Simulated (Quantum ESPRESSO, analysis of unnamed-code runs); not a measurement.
### Vibrations at H_i in TiO2 (P4_2/mnm) from displaced atoms (Quantum ESPRESSO)

The cell holds 73 atoms: 24 Ti, 48 O and 1 H. Its edges and angles: a = 9.292 Å, b = 9.292 Å, c = 8.895 Å, α = 90.0°, β = 90.0°, γ = 90.0°. It derives from TiO2. Nearest the centre at fractional (0.451, 0.549, 0.583): O30 at 1.07 Å, Ti67 at 1.12 Å, H73 at 1.64 Å, O47 at 2.08 Å, O69 at 2.17 Å, O16 at 2.23 Å, O36 at 2.27 Å, Ti61 at 2.41 Å. The cell carries charge +1.

```yaml
method: Quantum ESPRESSO plane-wave DFT, PBE, GBRV 1.5 PBE potentials; relaxation of all atoms of a defect supercell at fixed charge in a uniform background (and 2 further levels or steps)
program: Quantum ESPRESSO 7.5 and analysis of the unnamed code runs 0.2.0
settings_of_one_run: cutoff 612.256 eV, 296 bands, valence H: 1.0, Ti: 12.0, O: 6.0 e, potential kinds H: us, Ti: us, O: us
cost: 25 runs, 1.7 h in all on 4 MPI ranks of Arm Neoverse V2, shared host (the runs of this entry)
notes: The cell carries charge +1 in a uniform background. The program’s warnings: negative rho. Limits: harmonic modes at zero temperature, one cell at the zone centre, and PBE’s own bond lengths, which move frequencies by a few per cent; hydrogen in a bridge or a short hydrogen bond is strongly anharmonic, and modes on the outer displaced atoms depend on the cut.
atoms_displaced: 4
highest_modes: 3515, 996, 711, 611 cm⁻¹
highest_mode_lies_on: H73, share 0.94
```

The highest mode lies at 3515 cm⁻¹, with a share of 0.94 on H73. In the relaxed cell the nearest neighbours of H73 are O30 at 1.00 Å, O11 at 2.10 Å and O10 at 2.18 Å.

[Logs are printed without paths, hosts, clocks, repeated set-up lines and the standing remarks that a program may print on its own settings, such as how far it seeks lower states.]

[Hosts, paths, dates, database ids (printed as entryN), source tags and the programs' standing remarks are cut or masked in the printed files.]
